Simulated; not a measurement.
**How cost and error scale: bare YSe nanowire along [001] (144 atoms) repeated**

Wanted: cost and convergence against size for bare YSe nanowire along [001] (144 atoms).

Program: an electronic-structure code. Level of theory: Kohn-Sham DFT, r2SCAN, PAW (set soft_2), plane waves. Results are calculated unless marked as measured.

### 1. The structure

The cell holds 144 atoms: 72 Y and 72 Se. Its edges and angles: a = 23.258 Å, b = 23.258 Å, c = 11.406 Å, α = 90.0°, β = 90.0°, γ = 90.0°. It derives from YSe (rock-salt). Square section of size parameter 8.03 Å cut from rock-salt YSe (a = 5.703 Å) along [001], 2 periods, 9 Å of vacuum; not relaxed, displaced by a Gaussian of 0.02 Å. Vacuum lies along a and b. The structure repeats along c.

Limits known from the start: Beside vacuum, support functions can miss their usual error bounds without a warning.

### 2. Plane waves, typed cell on a dense mesh

The typed cell on a k-mesh is the yardstick: it samples like Γ on the cell repeated as often as the mesh has points along each axis. Its own convergence isn't tested.

Input file input.yaml:

```yaml
crystal:
  lattice:
    - [23.2575, 0.0, 0.0]
    - [0.0, 23.2575, 0.0]
    - [0.0, 0.0, 11.406]
  atoms:
    - { symbol: "Y", position: [0.1935, 0.19382, 0.99737] }
    - { symbol: Se, position: [0.31672, 0.19404, 0.99889] }
    - { symbol: "Y", position: [0.31663, 0.3165, 0.00392] }
    - { symbol: Se, position: [0.19303, 0.31613, 0.00085] }
    - { symbol: "Y", position: [0.31607, 0.19356, 0.25161] }
    - { symbol: Se, position: [0.19401, 0.19313, 0.24938] }
    - { symbol: "Y", position: [0.19432, 0.31608, 0.25129] }
    - { symbol: Se, position: [0.31664, 0.31734, 0.25243] }
    - { symbol: "Y", position: [0.19361, 0.19471, 0.50226] }
    - { symbol: Se, position: [0.31499, 0.1921, 0.49947] }
    - { symbol: "Y", position: [0.31426, 0.31432, 0.49875] }
    - { symbol: Se, position: [0.19537, 0.31609, 0.50081] }
    - { symbol: "Y", position: [0.31414, 0.19254, 0.74952] }
    - { symbol: Se, position: [0.19288, 0.19479, 0.74844] }
    - { symbol: "Y", position: [0.19241, 0.31582, 0.74979] }
    - { symbol: Se, position: [0.31791, 0.31515, 0.74989] }
    - { symbol: "Y", position: [0.19336, 0.43811, 0.0001] }
    - { symbol: Se, position: [0.31624, 0.43837, 0.99915] }
    - { symbol: "Y", position: [0.31511, 0.56178, 0.00198] }
    - { symbol: Se, position: [0.1938, 0.56091, 0.99384] }
    - { symbol: "Y", position: [0.31752, 0.4394, 0.24838] }
    - { symbol: Se, position: [0.19351, 0.43909, 0.25156] }
    - { symbol: "Y", position: [0.19331, 0.56112, 0.25038] }
    - { symbol: Se, position: [0.31561, 0.56129, 0.249] }
    - { symbol: "Y", position: [0.19489, 0.44041, 0.50241] }
    - { symbol: Se, position: [0.31561, 0.43821, 0.49978] }
    - { symbol: "Y", position: [0.31549, 0.56138, 0.50167] }
    - { symbol: Se, position: [0.19508, 0.56224, 0.49673] }
    - { symbol: "Y", position: [0.31657, 0.43884, 0.74911] }
    - { symbol: Se, position: [0.19302, 0.43966, 0.74591] }
    - { symbol: "Y", position: [0.194, 0.56138, 0.75127] }
    - { symbol: Se, position: [0.31695, 0.56115, 0.74757] }
    [... 106 atom lines left out ...]
    - { symbol: "Y", position: [0.80803, 0.80582, 0.50069] }
    - { symbol: Se, position: [0.68378, 0.80665, 0.49772] }
    - { symbol: "Y", position: [0.80552, 0.68286, 0.74876] }
    - { symbol: Se, position: [0.68616, 0.68261, 0.74622] }
    - { symbol: "Y", position: [0.68296, 0.80601, 0.74914] }
    - { symbol: Se, position: [0.80622, 0.80594, 0.75031] }
kpoints:
  mp_grid: { grid: [1, 1, 3] }
hamiltonian:
  xc: r2scan
scf:
  occupations: { method: gaussian, width: 0.05 }
output:
  forces: true
  populations: true
  dos:
    method: { smearing: { sigma: 0.08 } }
    de: 0.1
    projected: { site_lists: { Se: [Se], "Y": ["Y"] } }
  eigenvalues: true
```

Launch:

```console
dft run input.yaml --threads 5 --pin off --max-ram 76800MiB --backend cuda --events-out ev --progress --plain --runs-dir out
```

Numbers of over 12 decimals in the logs are rounded to 6 here.

The program printed:

```text
Engine: dft, x86_64-unknown-linux-gnu
Pseudopotentials: kind: paw
Pseudopotential: Y, paw, valence charge 11, recommended cutoff 500 eV (meta_gga), Y.paw
Pseudopotential: Se, paw, valence charge 16, recommended cutoff 500 eV (meta_gga), Se.paw
Functional definition: r2SCAN
  parameter k0 = 0.174
  parameter k1 = 0.065
  parameter a1 = 4.9479
  exchange = r2scan_x(k0 = k0, k1 = k1, a1 = a1)
  correlation = r2scan_c
GPU FFT provider: cuFFT
GPU libraries: cuBLAS 13.8.2, cuFFT 12.4.0, cuSOLVER 12.3.4
Crystal: 144 atoms, lattice volume = 6169.634 Å³
Basis set: ecut = 500 eV, 156653 PW (Γ), exchange–correlation on 720×720×360 points (64 copies of the dense FFT grid, shifted against one another)
Bands: 1167, of which v1, the nominal top of the filled ones, is band 972 counted from 1 (971 counted from 0)
Symmetry: 1 space group operations
Space group: P1 (ITA 1), of the structure as read, at distance tolerance 1.8e-4 Å
k-points: 2 of 3 (time reversal used)
Non-local potential: Y, projectors of the file, l = 0: 3, l = 1: 2, l = 2: 2, l = 3: 1
Non-local potential: Se, projectors of the file, l = 0: 2, l = 1: 2, l = 2: 3, l = 3: 1
PAW form: soft (Blöchl's): semilocal exchange-correlation on the pseudo side does not see the compensation charge
PAW frozen core: Y, regenerated for the run's functional (the file was generated under x = pbe(κ = 0.804, μ = 0.219515), c = pbe(β = 0.066725))
PAW frozen core: Se, regenerated for the run's functional (the file was generated under x = pbe(κ = 0.804, μ = 0.219515), c = pbe(β = 0.066725))
PAW one-centre angular grid: Y, 590 points (default); XC on 160 Gauss nodes
PAW one-centre angular grid: Se, 590 points (default); XC on 160 Gauss nodes
Initial density: superposition of atomic densities (neutral atoms: chi_scale 0, normalization atom), corrected by the library's trained network
Initial wavefunctions: pseudopotential atomic-orbital guess
GPU buffer pool allocated for 2916000 grid points (all kernels)
GPU transforms: local potential and band sums: pruned to the plane-wave sphere, on 180×180×90
GPU projectors: by the tables: the GPU's memory has no room for the FFT box's points about the atoms
Functional: x = r2scan, c = r2scan; τ floored in thin density (d = 2e-4 eV/Å³)
SCF iter   1: F=—  HF=-672573.449157 eV  |F-HF|=—  |Δ(HF+E_count)|=         —  Δρ=4.90e-3  dr2=7.76e0  dr2_τ=7.62e-1  ethr=1.77e-3  ⟨swp⟩=20.0  Hψ=13790  notcnv=0  defer=73
preconditioner: auto → LDOS  [metal: Δε(μ)=0.006 eV  Ē_g=6.040 eV  σ=0.050 eV  W_gap=0.07  n_scr=1196 (ndim 8)  ℏωp=10.6 eV  f_vac=0.404  D(μ)=145.09/eV (n_scr^D=950)  β→1.0]
SCF iter   2: F=—  HF=-672576.396609 eV  |F-HF|=—  |Δ(HF+E_count)|=    2.95e0  Δρ=2.34e-3  dr2=3.96e-1  dr2_τ=5.29e-2  ethr=3.99e-4  ⟨swp⟩=5.0  Hψ=5113  notcnv=0  defer=322
SCF iter   3: F=—  HF=-672576.493259 eV  |F-HF|=—  |Δ(HF+E_count)|=   9.66e-2  Δρ=9.75e-4  dr2=1.86e-1  dr2_τ=3.07e-3  ethr=2.04e-5  ⟨swp⟩=3.0  Hψ=4038  notcnv=0  defer=322
SCF iter   4: F=—  HF=-672576.460358 eV  |F-HF|=—  |Δ(HF+E_count)|=   3.29e-2  Δρ=4.43e-4  dr2=4.78e-2  dr2_τ=3.82e-4  ethr=9.59e-6  ⟨swp⟩=2.5  Hψ=4040  notcnv=0  defer=322
SCF iter   5: F=—  HF=-672576.460603 eV  |F-HF|=—  |Δ(HF+E_count)|=   2.45e-4  Δρ=1.91e-4  dr2=1.58e-2  dr2_τ=1.87e-4  ethr=2.46e-6  ⟨swp⟩=3.5  Hψ=3148  notcnv=0  defer=322
SCF iter   6: F=—  HF=-672576.462356 eV  |F-HF|=—  |Δ(HF+E_count)|=   1.75e-3  Δρ=9.32e-5  dr2=7.21e-3  dr2_τ=3.22e-5  ethr=8.15e-7  ⟨swp⟩=3.5  Hψ=2569  notcnv=0  defer=322
SCF iter   7: F=—  HF=-672576.462418 eV  |F-HF|=—  |Δ(HF+E_count)|=   6.25e-5  Δρ=6.27e-5  dr2=1.06e-3  dr2_τ=3.30e-5  ethr=3.71e-7  ⟨swp⟩=3.0  Hψ=3109  notcnv=0  defer=322
SCF iter   8: F=—  HF=-672576.461554 eV  |F-HF|=—  |Δ(HF+E_count)|=   8.65e-4  Δρ=1.85e-5  dr2=1.13e-4  dr2_τ=2.25e-6  ethr=5.47e-8  ⟨swp⟩=4.0  Hψ=3504  notcnv=0  defer=322
SCF iter   9: F=—  HF=-672576.462705 eV  |F-HF|=—  |Δ(HF+E_count)|=   1.15e-3  Δρ=1.14e-5  dr2=4.78e-5  dr2_τ=6.36e-7  ethr=5.80e-9  ⟨swp⟩=3.0  Hψ=3965  notcnv=0  defer=322
SCF iter  10: F=—  HF=-672576.462706 eV  |F-HF|=—  |Δ(HF+E_count)|=   6.55e-7  Δρ=6.74e-6  dr2=2.20e-5  dr2_τ=3.58e-7  ethr=2.46e-9  ⟨swp⟩=2.5  Hψ=3968  notcnv=0  defer=322
SCF iter  11: F=—  HF=-672576.462704 eV  |F-HF|=—  |Δ(HF+E_count)|=   1.53e-6  Δρ=2.75e-6  dr2=3.43e-6  dr2_τ=2.81e-8  ethr=1.13e-9  ⟨swp⟩=2.5  Hψ=3870  notcnv=0  defer=322
SCF iter  12: F=—  HF=-672576.462705 eV  |F-HF|=—  |Δ(HF+E_count)|=   2.08e-7  Δρ=1.64e-6  dr2=1.06e-6  dr2_τ=1.37e-8  ethr=1.76e-10  ⟨swp⟩=3.0  Hψ=3888  notcnv=0  defer=322
SCF iter  13: F=—  HF=-672576.462705 eV  |F-HF|=—  |Δ(HF+E_count)|=   9.02e-8  Δρ=9.53e-7  dr2=5.27e-7  dr2_τ=2.93e-9  ethr=5.47e-11  ⟨swp⟩=3.0  Hψ=3907  notcnv=0  defer=322
SCF iter  14: F=—  HF=-672576.462705 eV  |F-HF|=—  |Δ(HF+E_count)|=   1.44e-8  Δρ=6.02e-7  dr2=1.64e-7  dr2_τ=2.47e-9  ethr=2.71e-11  ⟨swp⟩=3.0  Hψ=3514  notcnv=0  defer=322
SCF iter  15: F=-672576.462705 eV  HF=-672576.462705 eV  |F-HF|=2.28e-8  |Δ(HF+E_count)|=  1.16e-10  Δρ=3.32e-7  dr2=3.37e-8  dr2_τ=4.48e-10  ethr=5.14e-12  ⟨swp⟩=174.5  Hψ=15832  notcnv=0
SCF 1 converged in 15 iterations: F = -672576.462705 eV  dr2 = 3.37e-8
  greatest PAW one-centre occupation: 1.000 electrons in one spin orbital (limit 2), on the Se atom at site 45 (counted from 0), in its partial waves of l = 2
SCF converged after 15 iterations
Free energy (F): -672576.462705 eV
Harris-Foulkes:  -672576.462705 eV  (|F-HF|=2.28e-8)
Internal energy: -672576.257089 eV  (E = F + TS)
E sigma→0 (E₀):  -672576.359897 eV
Entropy (-TS):   -0.205616 eV (-1.428 meV/atom)
Fermi energy:    6.232024 eV
--- Per-component energies (eV) ---
  E_band       = -45764.058813
  E_kinetic    = 30725.703505
  E_local      = -1001415.956991  (includes V_loc(G=0)·N_el)
  E_nonlocal   = -39319.593914
  E_hartree    = 487713.394326
  E_xc         = -19310.707255
  E_vxc        = -23775.776425  (∫ρ·V_xc dr)
  E_paw        = -343193.233208  (= ΣΔE_a)
  E_vpaw       = 11350.917446  (= ΣTr[D̂ρ^β])
  E_aug_tail   = -0.014757  (compensation charges beyond the density's cutoff)
  E_vtau       = 1243.909237  (kinetic-family band-sum trace: ∫τ·v_τ [+ j·A + Jᵃ·Aᵃ] dr)
  E_ewald      = 212362.299312
  E_core_change = -138.148107  (= ΣΔE_core)
  E_smearing   = -0.205616  (= −TS)
  E_closure    = -0.000000  (closes the sum)
  Σ components = -672576.462705   (vs F -672576.462705, Δ=0.00e0)
--- Forces (eV/Å), atoms counted from 1 ---
  atom   1  Y      1.24963803     1.21507892     0.06534170
  atom   2  Se    -0.54015569    -0.98102257     0.13848250
  atom   3  Y     -0.01381816     0.07201911    -0.13063375
  atom   4  Se    -0.85262779    -0.34852483    -0.03823964
  atom   5  Y      0.03835215     1.00761616    -0.14009612
  atom   6  Se    -0.80296869    -0.69433952     0.02156538
  atom   7  Y      0.91830411     0.05390974    -0.08832920
  atom   8  Se    -0.36523647    -0.45298026    -0.13378593
  atom   9  Y      1.13697966     1.04904319    -0.18115096
  atom  10  Se    -0.14525939    -0.95563789     0.08762167
  atom  11  Y      0.67733099     0.24395394     0.09114176
  atom  12  Se    -1.33968227    -0.11558893    -0.02661546
  atom  13  Y      0.28072030     0.89642235    -0.04016316
  atom  14  Se    -0.90267867    -0.92429297     0.15154539
[...]
atom 143  Y     -0.01784993    -0.95864806    -0.08336189
  atom 144  Se     0.72158611     0.76768837    -0.00260982
  max |Σ_I F_I| component: 2.43e-4 eV/Å
--- Band table (eV) ---
  k-point 0: bands = ["-44.0772", "-44.0734", "-44.0723", "-44.0697", [... 1151 levels ...], "8.3319", "8.3370", "8.3416", "8.3472", "8.3655", "8.3834", "8.3835", "8.3899", "8.3956", "8.3996", "8.4069", "8.4104"]
  k-point 1: bands = ["-44.0772", "-44.0734", "-44.0723", "-44.0697", [... 1151 levels ...], "8.5414", "8.5486", "8.5512", "8.5575", "8.5640", "8.5675", "8.5725", "8.5743", "8.5856", "8.5907", "8.5967", "8.6031"]
--- Löwdin populations: 144 sites ---
  site symbol       q [e]
     0      Y     10.4109
     1     Se     16.3875
     2      Y     10.6529
[...]
143     Se     16.5367
  spilling = 0.003067 (of n_electrons = 1944.000000)
```

It took 58 s on 1 × NVIDIA H100 80GB HBM3 with 5 threads of AMD EPYC 7R13 (Zen 3), shared host; peak memory 8.2 GiB; 74 s of CPU time.

That memory is the host's.

The program notes that it cut back its plan to fit the GPU's memory.

Numbers from this run:

* free energy: -672576.4627 eV
* free energy per atom: -4670.6699 eV/atom
* SCF cycles: 15
* r.m.s. force component: 0.4963 eV/Å
* longest force: 1.765 eV/Å
* Fermi energy: 6.232 eV
* levels partly filled by over 2 per cent: 21
* spilling of the projection: 0.003067

The r.m.s. force component of 0.50 eV/Å sets the scale for the differences below.

### 3. Plane waves, 144 atoms

The typed cell is solved at Γ alone, the coarsest sampling of the series.

input.yaml, the sections that differ from step 2:

```yaml
kpoints:
  mp_grid: { grid: [1, 1, 1] }
output:
  forces: true
# crystal, hamiltonian, scf: as in step 2
```

Elapsed: 17 s, on 1 × NVIDIA H100 80GB HBM3 with 5 threads; peak memory 2.4 GiB; 21 s of CPU time.

That memory is the host's; the program planned up to 21.9 GiB on the GPU.

It converged in 16 SCF cycles; the log is left out.

The energy lies 15.1 meV/atom below the dense-mesh reference.

### 4. Support functions, 144 atoms

The typed cell is solved at Γ alone, now in support functions.

This step: Kohn-Sham DFT, r2SCAN, PAW (set soft_2), localised support functions (medium).

input.yaml, as its differences from that of step 3:

```diff
@@ -13,2 +13,5 @@
   occupations: { method: gaussian, width: 0.05 }
+  eigensolver: { kind: { support_functions: { accuracy: medium } } }
+  mixing: { beta: 0.2 }
+  max_iter: 150
 output:
```

Run time: 95 s. Hardware: 1 × NVIDIA H100 80GB HBM3 with 5 threads; peak memory 3.4 GiB.

That memory is the host's; the program planned up to 13.6 GiB on the GPU.

The program notes that the band table was not solved further than the SCF left it and it switched symmetry off. Further notices: vacuum switching off with vacuum.

It converged in 67 SCF cycles; the log is left out.

The energy lies 16.7 meV/atom below the dense-mesh reference, and 1.6 meV/atom below plane waves of the same size, an offset between the two bases that leaves the sampling error alike.

### 5. Plane waves, 288 atoms

The cell is repeated and solved at Γ in plane waves, whose cost grows towards the cube of the size.

This step: Kohn-Sham DFT, r2SCAN, PAW (set soft_2), plane waves.

input.yaml, the sections that differ from step 4:

```yaml
crystal:
  lattice:
    - [23.2575, 0.0, 0.0]
    - [0.0, 23.2575, 0.0]
    - [0.0, 0.0, 11.406]
  atoms:
    [... the 144 atom lines of step 2 ...]
  supercell: [1, 1, 2]
scf:
  occupations: { method: gaussian, width: 0.05 }
# kpoints, hamiltonian, output: as in step 4
```

The program printed:

```text
projector tables: rebuilt, as memory chose (as under --projector-tables rebuilt)
[...]
GPU FFT provider: cuFFT
GPU libraries: cuBLAS 13.8.2, cuFFT 12.4.0, cuSOLVER 12.3.4
Crystal: 288 atoms, lattice volume = 12339.269 Å³
Basis set: ecut = 500 eV, 313239 PW (Γ), exchange–correlation on 720×720×720 points (64 copies of the dense FFT grid, shifted against one another)
Bands: 2232, of which v1, the nominal top of the filled ones, is band 1944 counted from 1 (1943 counted from 0)
Symmetry: 2 space group operations
[...]
k-points: 1
[...]
GPU buffer pool allocated for 5832000 grid points (all kernels)
[...]
SCF iter   1: F=—  HF=-1345149.004946 eV  |F-HF|=—  |Δ(HF+E_count)|=         —  Δρ=5.05e-3  dr2=1.62e1  dr2_τ=1.54e0  ethr=1.77e-3  ⟨swp⟩=16.0  Hψ=13347  notcnv=0  defer=1
[...]
SCF iter  13: F=—  HF=-1345154.496694 eV  |F-HF|=—  |Δ(HF+E_count)|=   6.24e-8  Δρ=3.90e-7  dr2=1.28e-7  dr2_τ=1.79e-9  ethr=2.57e-12  ⟨swp⟩=6.0  Hψ=6033  notcnv=0
SCF iter  14: F=-1345154.496694 eV  HF=-1345154.496694 eV  |F-HF|=1.89e-8  |Δ(HF+E_count)|=   3.26e-9  Δρ=2.18e-7  dr2=3.50e-8  dr2_τ=4.94e-10  ethr=2.57e-12  ⟨swp⟩=6.0  Hψ=5667  notcnv=0
SCF 1 converged in 14 iterations: F = -1345154.496694 eV  dr2 = 3.50e-8
[...]
SCF converged after 14 iterations
Free energy (F): -1345154.496694 eV
[...]
Internal energy: -1345154.238285 eV  (E = F + TS)
E sigma→0 (E₀):  -1345154.367490 eV
Entropy (-TS):   -0.258409 eV (-0.897 meV/atom)
Fermi energy:    6.234534 eV
[...]
Σ components = -1345154.496694   (vs F -1345154.496694, Δ=0.00e0)
--- Forces (eV/Å), atoms counted from 1 ---
  atom   1  Y      1.34404581     1.31262304     0.06367913
  atom   2  Se    -0.55816938    -0.99136188     0.14167087
  atom   3  Y     -0.08325310    -0.00490609    -0.14911005
  atom   4  Se    -0.86783384    -0.38188068    -0.03016928
  atom   5  Y     -0.03417906     1.15136709    -0.16087148
  atom   6  Se    -0.84911455    -0.74367353     0.01951201
  [... forces on the other 282 atoms ...]
  max |Σ_I F_I| component: 4.97e-4 eV/Å
```

Elapsed: 60 s, on 1 × NVIDIA H100 80GB HBM3 with 5 threads; peak memory 3.8 GiB.

That memory is the host's.

The program repeats the typed cell 1×1×2 times, 288 atoms in all; totals in the log are those of the whole repeated cell, and force differences are taken after averaging over the copies of each atom.

The energy lies 5.46 meV/atom below the dense-mesh reference.

### 6. Support functions, 288 atoms

The repeated cell is solved at Γ in support functions.

This step: Kohn-Sham DFT, r2SCAN, PAW (set soft_2), localised support functions (medium).

input.yaml, as its differences from that of step 5:

```diff
@@ -14,2 +14,5 @@
   occupations: { method: gaussian, width: 0.05 }
+  eigensolver: { kind: { support_functions: { accuracy: medium } } }
+  mixing: { beta: 0.2 }
+  max_iter: 150
 output:
```

The program printed:

```text
Warning: scf.eigensolver.kind.support_functions: disabling space-group detection — the functions' gradient is summed over unrotated k-points, so no spatial operation reduces the k-mesh or symmetrises the density; time reversal is kept, so that k and −k are solved as one point where they differ and the mesh holds both, and exact exchange and, on two spinor components, a DFT+U term hold to it where the run has them: [...]
settings of this run that can trade accuracy for cost: scf.eigensolver.kind.support_functions [...]
[...]
device memory: the entry about to start is reckoned to put 24.8 GiB on a device that reports 42.5 GiB free
GPU FFT provider: cuFFT
GPU libraries: cuBLAS 13.8.2, cuFFT 12.4.0, cuSOLVER 12.3.4
Crystal: 288 atoms, lattice volume = 12339.269 Å³
Basis set: ecut = 500 eV, 313239 PW (Γ), exchange–correlation on 540×540×540 points (27 copies of the dense FFT grid, shifted against one another)
Bands: 2333, of which v1, the nominal top of the filled ones, is band 1944 counted from 1 (1943 counted from 0)
Symmetry: 1 space group operations
k-points: 1
[...]
GPU buffer pool allocated for 5832000 grid points (all kernels)
[...]
SCF iter   1: F=—  HF=-1345117.751641 eV  |F-HF|=—  |Δ(HF+E_count)|=         —  Δρ=2.38e-2  dr2=4.03e2  dr2_τ=5.72e0  ethr=1.00e-1
[...]
SCF iter  26: F=—  HF=-1345154.949854 eV  |F-HF|=—  |Δ(HF+E_count)|=   5.52e-4  Δρ=5.31e-6  dr2=1.15e-5  dr2_τ=4.04e-7  ethr=8.42e-10  κ⁻¹=9.5e-5(r=7)
SCF iter  27: F=-1345154.949898 eV  HF=-1345154.949877 eV  |F-HF|=2.05e-5  |Δ(HF+E_count)|=   2.40e-5  Δρ=3.01e-6  dr2=5.38e-6  dr2_τ=6.60e-8  ethr=2.95e-10
SCF 1 converged in 27 iterations: F = -1345154.964865 eV  dr2 = 5.38e-6
[...]
SCF converged after 27 iterations
Stability not checked: this state was not tested for a lower state beside it, because the mixer in use, unlike msr1, does not test its closes by its own steps (another_mixer; see scf.mixing.algorithm and scf.lower_state_search)
Free energy (F): -1345154.964865 eV
[...]
Internal energy: -1345154.706556 eV  (E = F + TS)
E sigma→0 (E₀):  -1345154.835711 eV
Entropy (-TS):   -0.258309 eV (-0.897 meV/atom)
Fermi energy:    6.234459 eV
[...]
Σ components = -1345154.964865   (vs F -1345154.964865, Δ=0.00e0)
--- Forces (eV/Å), atoms counted from 1 ---
  atom   1  Y      1.34391768     1.31308599     0.06420021
  atom   2  Se    -0.55765678    -0.99162169     0.14164533
  atom   3  Y     -0.08335858    -0.00489416    -0.15029850
  atom   4  Se    -0.86826944    -0.38158868    -0.03014655
  atom   5  Y     -0.03428602     1.15122146    -0.16099022
  atom   6  Se    -0.84921803    -0.74377629     0.01944814
  [... forces on the other 282 atoms ...]
  max |Σ_I F_I| component: 6.89e-3 eV/Å
--- Band table (eV) ---
[... left out ...]
  guard bands above this table: 337 of the run's 2333 bands (output.publish_guard_bands: true publishes all)
```

Elapsed: 57 s, on 1 × NVIDIA H100 80GB HBM3 with 5 threads; peak memory 3.8 GiB; 71 s of CPU time.

That memory is the host's; the program planned up to 24.8 GiB on the GPU.

The program repeats the typed cell 1×1×2 times, 288 atoms in all; totals in the log are those of the whole repeated cell, and force differences are taken after averaging over the copies of each atom.

The energy lies 7.08 meV/atom below the dense-mesh reference, and 1.6 meV/atom below plane waves of the same size, an offset between the two bases that leaves the sampling error alike.

[end of part 1 of 2]

[Logs are printed without paths, hosts, clocks, repeated set-up lines and the standing remarks that a program may print on its own settings, such as how far it seeks lower states.]

[Hosts, paths, dates, database ids (printed as entryN), source tags and the programs' standing remarks are cut or masked in the printed files.]
